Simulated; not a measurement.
# Dielectric response of LiBr (001) films, part 5 of 5

Aim: the electronic and static ε of rocksalt LiBr (001) from films of several thicknesses in a field.

Plane-wave DFT, PBE, built-in PAW (the session's first sound run).

So far. Step 29 (The bulk crystal): The gap is 4.94 eV. Step 30 (Band edges against the vacuum, levels PBE): The program warns that the averaged potential varies by 0.08 eV in the slab's middle, which these edges carry as an error.

## 31. The bulk with HSE06, k-mesh 6×6×6

This step: plane-wave DFT, HSE06, built-in PAW.

System of this step: rocksalt LiBr. The structure is cubic, space group Fm-3m (No. 225). The conventional cell has a = 5.500 Å, b = 5.500 Å, c = 5.500 Å, α = 90.00°, β = 90.00°, γ = 90.00°. Li has 6 Br at 2.75 Å nearest. Nearest to Br lie 6 Li at 2.75 Å. Farther neighbours and most contacts between anions are not listed.

A hybrid functional removes part of the gap error, and is affordable in the small bulk cell.

The input, input.yaml:

```yaml
crystal:
  lattice:
    - [0.0, 2.75, 2.75]
    - [2.75, 0.0, 2.75]
    - [2.75, 2.75, 0.0]
  atoms:
    - { symbol: Li, position: [0.0, 0.0, 0.0] }
    - { symbol: Br, position: [0.5, 0.5, 0.5] }
kpoints:
  mp_grid: { grid: [6, 6, 6] }
hamiltonian:
  xc: hse06
scf:
  occupations: { method: fixed }
  convergence: { dr2_threshold: 1.0e-08 }
output:
  eigenvalues: true
checkpoint:
  write: bulk-hse.run
  compress: false
  write_wavefunctions: false
```

On the command line:

```bash
$ dft run input.yaml --threads 8 --pin off --max-ram 12288MiB --backend cpu --events-out ev --progress --plain --runs-dir out
```

Numbers of over 12 decimals in the logs are rounded to 6 here.

Output:

```text
[...]
davidson cushion auto → on  (no smearing: the cushion is to keep the highest requested band from converging to the state above it; pin scf.eigensolver.cushion to override)
Crystal: 2 atoms, lattice volume = 41.594 Å³
Basis set: ecut = 420 eV, 869 PW (Γ)
Bands: 9, of which v1, the nominal top of the filled ones, is band 5 counted from 1 (4 counted from 0)
Symmetry: 48 space group operations
[...]
k-points: 16 of 216
[...]
SCF iter   1: F=—  HF=-2990.954466 eV  |F-HF|=—  |Δ(HF+E_count)|=         —  Δρ=1.70e-3  dr2=1.83e-3  ethr=1.77e-3  ⟨swp⟩=2.0  Hψ=1131  notcnv=0
[...]
SCF iter   2: F=-2990.953693 eV  HF=-2990.953706 eV  |F-HF|=1.31e-5  |Δ(HF+E_count)|=   7.59e-4  Δρ=1.73e-4  dr2=8.13e-6  ethr=1.07e-7  ⟨swp⟩=4.1  Hψ=894  notcnv=0
eigensolver tolerance schedule: the retry pair's looser diagonalisation over-reported the residual by 0.32 of it (diagonalisation noise at 0.32 of the residual, at the tolerance the schedule requests for it); recorded, not acted on — ethr = c·dr2/N_el stays at c = 1.0e-1
SCF 1 stopped early in 2 iterations: F = -2990.953693 eV  dr2 = 8.13e-6
[...]
Exchange kernel: α = 0.2500, screened, ω = 0.2079 Å⁻¹, Wigner–Seitz truncation, v(0) = 1046.4867 eV·Å³, q-mesh 6×6×6, nearest image of the exchange supercell L = 23.33 Å, pair-density grid 15×15×15, without the augmentation charges, whose exchange is taken in its separable form by FFT convolution over the k-point mesh (sized by the pseudopotential files, 24×24×24 at the most), smooth part of the exact exchange by density-matrix convolution
Frozen-core exchange: fock
SCF iter   1: F=—  HF=-2993.045385 eV  |F-HF|=—  |Δ(HF+E_count)|=         —  Δρ=3.28e-3  dr2=2.94e-3  ethr=8.13e-7  ⟨swp⟩=6.6  Hψ=801  notcnv=0
[...]
SCF iter   4: F=-2993.045454 eV  HF=-2993.045454 eV  |F-HF|=4.29e-7  |Δ(HF+E_count)|=   1.63e-5  Δρ=6.27e-5  dr2=1.46e-6  ethr=5.63e-7  ⟨swp⟩=3.0  Hψ=400  notcnv=0
SCF 2 stopped early in 4 iterations: F = -2993.045454 eV  dr2 = 1.46e-6
[...]
hybrid outer 1: dexx = +1.729e-3 eV, tail = 9.84e-6 eV
[...]
Frozen-core exchange: fock
SCF iter   1: F=—  HF=-2993.045706 eV  |F-HF|=—  |Δ(HF+E_count)|=         —  Δρ=3.42e-5  dr2=4.18e-7  ethr=4.92e-7  ⟨swp⟩=3.0  Hψ=411  notcnv=0
[...]
SCF iter   4: F=-2993.045706 eV  HF=-2993.045706 eV  |F-HF|=2.91e-10  |Δ(HF+E_count)|=   1.42e-8  Δρ=1.06e-6  dr2=9.70e-10  ethr=8.22e-11  ⟨swp⟩=3.0  Hψ=480  notcnv=0
SCF 3 converged in 4 iterations: F = -2993.045706 eV  dr2 = 9.70e-10
hybrid outer 2: dexx = +2.642e-7 eV, tail = 5.99e-9 eV, Δε = 1.43e-3 eV (about 3.17e-5 eV left of the loop's levels)
hybrid SCF converged: 2 outer / 8 inner (+2 warm-up), last move |dexx| = 2.64e-7 eV, tail = 5.99e-9 eV
[...]
Free energy (F): -2993.045707 eV
Frozen-core exchange: fock
[...]
Internal energy: -2993.045707 eV  (E = F + TS)
E sigma→0 (E₀):  -2993.045707 eV
Fermi energy:    1.225336 eV
[...]
--- Band table (eV; the first three rows and the last of 16) ---
[...]
```

It took 1.9 s on 8 threads of Arm Neoverse V2, shared host; peak memory 1 GiB; 10 s of CPU time.

This step gave:

| Property | Result |
| --- | --- |
| gap on the k-mesh | 6.160 eV |

The gap is 6.16 eV.

## 32. Band edges against the vacuum, levels HSE06

This step: plane-wave DFT, PBE, built-in PAW; band edges against the vacuum, bulk levels by HSE06.

System of this step: LiBr (001), 8 units. The cell holds 16 atoms: 8 Li and 8 Br. Cell: a = 3.889 Å, b = 3.889 Å, c = 37.250 Å, α = 90.0°, β = 90.0°, γ = 90.0°. It derives from LiBr (rocksalt LiBr). Vacuum lies along c.

The same line-up with the hybrid's levels.

The input, align.yaml:

```yaml
surface:
  bulk: { run: bulk.run, levels_from: { run: bulk-hse.run } }
  slab: { run: end8.run, axis: 3 }
  face: plus
  period: 2.75
```

On the command line:

```bash
$ dft align-bands align.yaml -- --threads 8 --pin off
```

Output:

```text
plus face
ionisation energy 7.373 eV
electron affinity 1.213 eV
  bulk: levels by hse06 on the potential of pbe; from 17.25 to 20.00 Å its average varies by 0.0826 eV and climbs by -0.0000; the bulk's density to 0.90 % (its layers are strained against the bulk's: take a thicker slab or side, or run the bulk at their strain)
  vacuum: slopes by 0.0000 eV/Å; line-up 7.3078 eV
  of the bulk's run: of the levels' run: its band edges are its mesh's, and a band can turn off it. A run with kpoints.band_path: { path: [VBM, CBM], npoints: 1 } finds the zone's; its band edges are of a coarser mesh than the slab's or the interface's, whose density can shift them: a run under levels_from is taken as it is
[...]
```

Elapsed: 0.06 s, on 8 threads.

Numbers from this step:

```yaml
ionisation_energy: 7.373 eV
electron_affinity: 1.213 eV
```

Check by hand: ionisation energy less affinity, 7.37 − (1.21) = 6.16 eV, is the bulk gap at this level.

The program warns that the averaged potential varies by 0.08 eV in the slab's middle, which these edges carry as an error.

## 33. A changed input

This step: plane-wave DFT, PBE, built-in PAW.

System of this step: LiBr (001), 3 units. The cell holds 6 atoms: 3 Li and 3 Br. Cell: a = 3.889 Å, b = 3.889 Å, c = 23.500 Å, α = 90.0°, β = 90.0°, γ = 90.0°. It derives from LiBr (rocksalt LiBr). Vacuum lies along c.

An input spoilt on purpose, to show how the run answers: it repeats the earlier run at 0.05 V/Å, 3 units with crystal.atoms[4].position from [0.5, 0.5, 0.6109661197] to [0.57713892, 0.5, 0.5], and scf.max_iter set to 50.

The input, input.yaml:

```yaml
crystal:
  lattice:
    - [3.8890873, 0.0, 0.0]
    - [0.0, 3.8890873, 0.0]
    - [0.0, 0.0, 23.5]
  atoms:
    - { symbol: Li, position: [0.5, 0.5, 0.3890338785] }
    - { symbol: Br, position: [0.0, 0.0, 0.3803768867] }
    - { symbol: Li, position: [0.0, 0.0, 0.5000000002] }
    - { symbol: Br, position: [0.5, 0.5, 0.4999999989] }
    - { symbol: Li, position: [0.57713892, 0.5, 0.5] }
    - { symbol: Br, position: [0.0, 0.0, 0.619623116] }
kpoints:
  mp_grid: { grid: [8, 8, 1] }
hamiltonian:
  xc: pbe
scf:
  occupations: { method: fixed }
  convergence: { dr2_threshold: 1.0e-10 }
  max_iter: 50
efield:
  axis: 3
  dipole_correction: true
  ramp_position: 0.97
  ramp_width: 0.06
  amplitude: 0.05
output:
  write_potential: true
  write_density: true
  volumetric_format: npy
```

On the command line:

```bash
$ dft run input.yaml --threads 8 --pin off --max-ram 12288MiB --backend cpu --events-out ev --progress --plain --runs-dir out
```

Output:

```text
Engine: dft, aarch64-unknown-linux-gnu
Pseudopotentials: kind: paw
Pseudopotential: Li, paw, valence charge 3, recommended cutoff 420 eV (normal), Li.paw
Pseudopotential: Br, paw, valence charge 7, recommended cutoff 420 eV (normal), Br.paw
Functional definition: PBE
  parameter kappa = 0.804
  parameter beta = 0.066725
  exchange = pbe_x(kappa = kappa, mu = beta*pi^2/3)
  correlation = pbe_c(beta = beta)
Crystal: 6 atoms, lattice volume = 355.438 Å³
Basis set: ecut = 420 eV, 7015 PW (Γ)
Bands: 21, of which v1, the nominal top of the filled ones, is band 15 counted from 1 (14 counted from 0)
Symmetry: 2 space group operations
Space group: Pm (ITA 6), of the structure as read, at distance tolerance 7.1e-5 Å
k-points: 25 of 64 (time reversal used)
Non-local potential: Li, projectors of the file, l = 0: 3, l = 1: 2, l = 2: 1
Non-local potential: Br, projectors of the file, l = 0: 2, l = 1: 2, l = 2: 2
PAW form: soft (Blöchl's): semilocal exchange-correlation on the pseudo side does not see the compensation charge
PAW one-centre angular grid: Li, 110 points (default); XC on 64 Gauss nodes
PAW one-centre angular grid: Br, 110 points (default); XC on 64 Gauss nodes
Initial density: superposition of atomic densities (neutral atoms: chi_scale 0, normalization atom, screened)
Initial wavefunctions: pseudopotential atomic-orbital guess
Functional: x = pbe(κ = 0.804, μ = 0.219515), c = pbe(β = 0.066725)
SCF iter   1: F=—  HF=-8432.461469 eV  |F-HF|=—  |Δ(HF+E_count)|=         —  Δρ=6.94e-2  dr2=2.22e1  ethr=3.10e-3  p=0.033 e·Å  D=1.66e-2 V/Å  ΔV_dip=-0.39 eV  dr2_dipole=1.60e0  V_vac-E_F(+/−)=7.83/7.14 eV  ⟨swp⟩=8.0  Hψ=3665  notcnv=0  defer=95
efield: sawtooth ramp at fractional position 0.9700 (set: `efield.ramp_position`, or a place that a band, a saddle search or an elastic batch's reference lends), width 0.0600; the density the first Hamiltonian is built on has a dipole p = 0.033 e·Å; the dipole correction subtracts the counter field D = 1.66e-2 V/Å, which shifts the + side's vacuum level by -0.39 eV against the − side's; the planar-averaged density in the ramp window peaks in size at 7.9e-7 e/Å³
preconditioner: auto → Resta (q_TF=auto, 1.807 Å⁻¹)  ε∞=1.7  [insulator: Δε(μ)=1.818 eV  Ē_g=11.325 eV  n_scr=40 (ndim 8)  ℏωp=9.2 eV  f_vac=0.589  ε∞_Penn≈1.7  vacuum switching on, ρ_ref=9.3e-3 e/Å³]
SCF iter   2: F=—  HF=-8427.687998 eV  |F-HF|=—  |Δ(HF+E_count)|=    4.77e0  Δρ=6.22e-2  dr2=2.62e2  ethr=3.10e-3  p=-0.754 e·Å  D=-3.84e-1 V/Å  ΔV_dip=9.02 eV  dr2_dipole=1.27e2  V_vac-E_F(+/−)=9.33/-0.77 eV  ⟨swp⟩=7.1  Hψ=2283  notcnv=0  defer=93  κ⁻¹=1.0e0(r=1)
SCF iter   3: F=—  HF=-8423.423036 eV  |F-HF|=—  |Δ(HF+E_count)|=    4.26e0  Δρ=1.76e-2  dr2=5.27e0  ethr=3.10e-3  p=0.195 e·Å  D=9.93e-2 V/Å  ΔV_dip=-2.33 eV  dr2_dipole=2.15e0  V_vac-E_F(+/−)=7.45/8.71 eV  ⟨swp⟩=5.7  Hψ=1714  notcnv=0  defer=93  κ⁻¹=7.4e-3(r=2)
[...]
SCF iter   6: F=—  HF=-8422.327081 eV  |F-HF|=—  |Δ(HF+E_count)|=   3.77e-1  Δρ=4.94e-3  dr2=1.83e0  ethr=3.10e-3  p=-0.079 e·Å  D=-4.02e-2 V/Å  ΔV_dip=0.94 eV  dr2_dipole=8.89e-1  V_vac-E_F(+/−)=7.43/5.41 eV  ⟨swp⟩=2.5  Hψ=798  notcnv=0  defer=99  κ⁻¹=2.1e-6(r=5)
SCF iter   7: F=—  HF=-8422.024703 eV  |F-HF|=—  |Δ(HF+E_count)|=   3.02e-1  Δρ=3.76e-3  dr2=1.05e0  ethr=3.10e-3  p=-0.213 e·Å  D=-1.08e-1 V/Å  ΔV_dip=2.55 eV  dr2_dipole=5.12e-1  V_vac-E_F(+/−)=7.40/3.77 eV  ⟨swp⟩=2.5  Hψ=780  notcnv=0  defer=100  κ⁻¹=3.6e-7(r=6)
SCF iter   8: F=—  HF=-8421.873804 eV  |F-HF|=—  |Δ(HF+E_count)|=   1.51e-1  Δρ=4.34e-3  dr2=6.94e-1  ethr=3.10e-3  p=-0.393 e·Å  D=-2.00e-1 V/Å  ΔV_dip=4.70 eV  dr2_dipole=2.13e-1  V_vac-E_F(+/−)=7.36/1.59 eV  ⟨swp⟩=2.8  Hψ=857  notcnv=0  defer=99  κ⁻¹=3.5e-7(r=7)
SCF iter   9: F=—  HF=-8421.856272 eV  |F-HF|=—  |Δ(HF+E_count)|=   1.75e-2  Δρ=2.52e-3  dr2=1.80e-1  ethr=2.31e-3  p=-0.378 e·Å  D=-1.92e-1 V/Å  ΔV_dip=4.52 eV  dr2_dipole=4.51e-2  V_vac-E_F(+/−)=7.34/1.75 eV  ⟨swp⟩=1.0  Hψ=725  notcnv=0  defer=81  κ⁻¹=2.8e-7(r=8)
[...]
SCF iter  44: F=—  HF=-8421.849220 eV  |F-HF|=—  |Δ(HF+E_count)|=   1.22e-6  Δρ=2.81e-4  dr2=2.13e-4  ethr=3.26e-7  p=-0.393 e·Å  D=-2.00e-1 V/Å  ΔV_dip=4.71 eV  dr2_dipole=8.94e-8  V_vac-E_F(+/−)=7.38/1.60 eV  ⟨swp⟩=1.1  Hψ=496  notcnv=0  defer=43  κ⁻¹=1.4e-8(r=8)
SCF iter  45: F=—  HF=-8421.849217 eV  |F-HF|=—  |Δ(HF+E_count)|=   2.33e-6  Δρ=3.71e-4  dr2=3.73e-4  ethr=3.26e-7  p=-0.393 e·Å  D=-2.00e-1 V/Å  ΔV_dip=4.71 eV  dr2_dipole=1.52e-7  V_vac-E_F(+/−)=7.38/1.60 eV  ⟨swp⟩=1.0  Hψ=495  notcnv=0  defer=43  κ⁻¹=4.2e-9(r=8)
SCF iter  46: F=—  HF=-8421.849218 eV  |F-HF|=—  |Δ(HF+E_count)|=   1.86e-7  Δρ=1.99e-4  dr2=1.07e-4  ethr=3.26e-7  p=-0.393 e·Å  D=-2.00e-1 V/Å  ΔV_dip=4.71 eV  dr2_dipole=4.39e-8  V_vac-E_F(+/−)=7.38/1.60 eV  ⟨swp⟩=1.1  Hψ=505  notcnv=0  defer=41  κ⁻¹=3.0e-9(r=8)
SCF iter  47: F=—  HF=-8421.849217 eV  |F-HF|=—  |Δ(HF+E_count)|=   3.91e-7  Δρ=3.06e-4  dr2=2.52e-4  ethr=3.26e-7  p=-0.393 e·Å  D=-2.00e-1 V/Å  ΔV_dip=4.71 eV  dr2_dipole=1.06e-7  V_vac-E_F(+/−)=7.38/1.60 eV  ⟨swp⟩=1.1  Hψ=496  notcnv=0  defer=41  κ⁻¹=2.6e-9(r=8)
SCF iter  48: F=—  HF=-8421.849078 eV  |F-HF|=—  |Δ(HF+E_count)|=   1.39e-4  Δρ=3.29e-4  dr2=2.92e-4  ethr=3.26e-7  p=-0.393 e·Å  D=-2.00e-1 V/Å  ΔV_dip=4.71 eV  dr2_dipole=1.23e-7  V_vac-E_F(+/−)=7.38/1.60 eV  ⟨swp⟩=16.7  Hψ=3658  notcnv=0  κ⁻¹=2.6e-9(r=8)
SCF iter  49: F=—  HF=-8421.849078 eV  |F-HF|=—  |Δ(HF+E_count)|=   2.28e-8  Δρ=3.29e-4  dr2=2.92e-4  ethr=3.26e-7  p=-0.393 e·Å  D=-2.00e-1 V/Å  ΔV_dip=4.71 eV  dr2_dipole=1.23e-7  V_vac-E_F(+/−)=7.38/1.60 eV  ⟨swp⟩=1.0  Hψ=1119  notcnv=0  κ⁻¹=1.5e-9(r=8)
SCF iter  50: F=—  HF=-8421.849078 eV  |F-HF|=—  |Δ(HF+E_count)|=   5.33e-8  Δρ=3.29e-4  dr2=2.92e-4  ethr=3.26e-7  p=-0.393 e·Å  D=-2.00e-1 V/Å  ΔV_dip=4.71 eV  dr2_dipole=1.22e-7  V_vac-E_F(+/−)=7.38/1.60 eV  ⟨swp⟩=1.0  Hψ=1119  notcnv=0  κ⁻¹=5.7e-10(r=8)
Error: did not converge after 50 iterations: dr2 = 2.92e-4 (threshold 1.00e-10), under the density mixer `broyden`, which `scf.mixing.algorithm: auto` chose by the deck's other keys (type `scf.mixing.algorithm: broyden` to keep it); at k-index 0, counted from 0 in this SCF's own list of k-points, the highest band that the last eigensolve's fill by count filled, -1.223740 eV, and the lowest that it left empty, -1.2237 [...]
```

Elapsed: 5.2 s, on 8 threads; peak memory 0.7 GiB.

Residual by cycle:

cycle, log10 residual and a bar from the least value:
```
        1        1.3 ##############################
        5        0.4 #########################
       10        0.8 ###########################
       14       -2.2 ##########
       19       -1.6 #############
       23       -3.4 ###
       28       -3.5 ###
       32       -3.3 ####
       37       -3.3 ####
       41       -3.4 ###
       46       -4.0 
       50       -3.5 ##
```

The run stopped without converging, so none of its numbers is a property of the system.

After 50 cycles the residual stands at 2.9e-4, against 3.2e-4 at cycle 26 and a least value of 9.8e-5. The cap of 50 cycles in the input ended the loop.

The program's message: “Error: did not converge after 50 iterations: dr2 = 2.92e-4 (threshold 1.00e-10), under the density mixer `broyden`, which `scf.mixing.algorithm: auto` chose by the deck's other keys (type `scf.mixing. …”

The fault put into the input: atoms that overlap.

## 34. Varying the input

An input spoilt on purpose, to show how the run answers: it repeats the earlier run at 0.05 V/Å, 3 units with basis.ecutwfc to 80 eV, and scf.max_iter set to 50.

Edit input.yaml of step 33 so:

```diff
@@ -10,3 +10,3 @@
     - { symbol: Br, position: [0.5, 0.5, 0.4999999989] }
-    - { symbol: Li, position: [0.57713892, 0.5, 0.5] }
+    - { symbol: Li, position: [0.5, 0.5, 0.6109661197] }
     - { symbol: Br, position: [0.0, 0.0, 0.619623116] }
@@ -30 +30,3 @@
   volumetric_format: npy
+basis:
+  ecutwfc: "80 eV"
```

Output:

```text
Warning: basis.ecutwfc = 80 eV is below the records' recommended 420 eV, and the density's cutoff is lower with it unless basis.ecutrho_ratio is high enough to keep the records' density cutoff: compare with a run at a higher cutoff
Warning: basis.ecutrho_ratio 4 (ecutrho = 320 eV, dense FFT grid 12×12×72): the grid does not resolve the core-correction charge of Br (measure 8.71 e/Å^2.5); warned from 0.08. The energy and each atom's force then go with where the atoms sit on the grid: [figures from the program's tests cut] If this deck is also warned that a cutoff or its ratio is below what is recommended, mend that before anything below. First try basis.xc_grid, which is 1 on this run (the dense grid itself), where it is not refused (2, then 3). Above 1 the core-correction charge is laid on the exchange–correlation grid, and this warning is never given, whether or not the level is enough: [rest of the remark cut]
[...]
Crystal: 6 atoms, lattice volume = 355.438 Å³
Basis set: ecut = 80 eV, 563 PW (Γ)
Bands: 21, of which v1, the nominal top of the filled ones, is band 15 counted from 1 (14 counted from 0)
Symmetry: 8 space group operations
k-points: 15 of 64
[...]
SCF iter   1: F=—  HF=-8912.088459 eV  |F-HF|=—  |Δ(HF+E_count)|=         —  Δρ=5.30e-2  dr2=4.93e0  ethr=3.10e-3  p=0.036 e·Å  D=1.85e-2 V/Å  ΔV_dip=-0.44 eV  dr2_dipole=1.60e-4  V_vac-E_F(+/−)=8.08/7.47 eV  ⟨swp⟩=5.5  Hψ=1451  notcnv=0  defer=47
[...]
SCF iter  10: F=-8906.824751 eV  HF=-8906.824751 eV  |F-HF|=2.27e-10  |Δ(HF+E_count)|=   2.53e-9  Δρ=1.48e-7  dr2=5.37e-11  ethr=1.00e-12  p=0.025 e·Å  D=1.25e-2 V/Å  ΔV_dip=-0.29 eV  dr2_dipole=2.43e-16  V_vac-E_F(+/−)=7.77/7.02 eV  ⟨swp⟩=16.4  Hψ=1827  notcnv=0
WARN: efield: at this solve's end the planar-averaged density reaches 9.79e-4 e/Å³ inside the ramp window [0.9274, 0.0726] (bound 1e-5 e/Å³), and -8.52e-4 e/Å³ on another of its planes; by the running means of the window's planes the mean density over a ramp is at most 2.90e-4 e/Å³, which is held to the bound (the quickstart, § The vacuum guard, A window that rings); the window's nearer edge stands 7.23 Å from this solve's nearest atom along the axis. Its free energy, forces, stress, dipole, levels and responses can be off, and this figure does not tell by how much. The cell may have no vacuum along `efield.axis`. [rest of the remark cut]
SCF 1 converged in 10 iterations: F = -8906.824751 eV  dr2 = 5.37e-11
[...]
SCF converged after 10 iterations
[...]
Free energy (F): -8906.824751 eV
[...]
Internal energy: -8906.824751 eV  (E = F + TS)
E sigma→0 (E₀):  -8906.824751 eV
Fermi energy:    -3.968162 eV
Dipole field:    D = 0.012501 V/Å  (p = 0.024555 e·Å, saw-weighted, corrected)
Work function:   not extracted (applied field tilts the vacuum); planar V_es + V_field profile in the machine report
[...]
Vacuum region:   at the solve's end the planar-averaged density reaches 9.79e-4 e/Å³ inside the ramp window [0.9274, 0.0726] (bound 1e-5 e/Å³), and -8.52e-4 e/Å³ on another of its planes; by the running means of the window's planes the mean density over a ramp is at most 2.90e-4 e/Å³, which is held to the bound (the quickstart, § The vacuum guard, A window that rings)
[...]
--- Band table (eV; the first three rows and the last of 15) ---
  k-point 0: bands = [... 11 lower, -4.3168, -4.2454, -4.1074, -4.1074, 1.8549, 2.1484, 2.6854, 3.4310, ... 2 higher]
  k-point 1: bands = [... 11 lower, -4.3402, -4.3121, -4.1451, -4.0632, 2.0102, 2.2735, 2.8512, 3.5131, ... 2 higher]
  k-point 2: bands = [... 11 lower, -4.4912, -4.2517, -4.2056, -4.0293, 2.2739, 2.5642, 3.2088, 3.2843, ... 2 higher]
  k-point 14: bands = [... 11 lower, -5.4162, -5.4162, -4.5005, -4.4040, 3.6599, 3.7833, 3.7833, 3.8099, ... 2 higher]
```

It took 0.36 s on 8 threads; peak memory 0.3 GiB.

| quantity | this run | earlier run | difference |
| --- | --- | --- | --- |
| dipole along the normal (e·Å) | 0.02456 | 0.02582 | -0.0013 |
| gap on the k-mesh (eV) | 5.823 | 4.779 | 1.0 |

What moves beyond 0.01 in its unit (for the dipole 0.5 % and 5e-5 e·Å): gap on the k-mesh (+1.04 eV) and dipole along the normal (-0.00127 e·Å).

With this change the program also warns of density in the ramp of the sawtooth; these numbers are not the system's.

## 35. Outcome

```yaml
electronic_eps_from_the_thickness_series: 3.39
static_eps_from_the_thickness_series: 13.9
local_electronic_eps_middle_of_8_units: 3.42
ionisation_energy_levels_by_pbe: 6.55 eV
electron_affinity_levels_by_pbe: 1.61 eV
ionisation_energy_levels_by_hse06: 7.37 eV
electron_affinity_levels_by_hse06: 1.21 eV
```

What this shows: The films give an electronic ε of 3.39 and a static ε of 13.9. The slope of the series and the field inside the thickest film give 3.39 and 3.42, in agreement. Ions raise ε from 3.39 to 13.9. The field inside the thickest relaxed film gives 18.5 instead, so the static ε is not settled: the relaxed surfaces still change with thickness. HSE06 levels deepen the valence edge by 0.83 eV on the same PBE surface dipole. The alignment warns that the averaged potential still varies by 0.08 eV in the slab's middle, which the band edges carry as an error. The in-plane lattice constants are held at typed bulk values. Semilocal functionals tend to overestimate the electronic ε a little.

[Logs are printed without paths, hosts, clocks, repeated set-up lines and the standing remarks that a program may print on its own settings, such as how far it seeks lower states.]

[Hosts, paths, dates, database ids (printed as entryN), source tags and the programs' standing remarks are cut or masked in the printed files.]

[Maps of the electrostatic potential energy from the program leave out the sawtooth potential of an applied field or a dipole correction, so their vacuum need not be flat; planar profiles and work functions include it.]
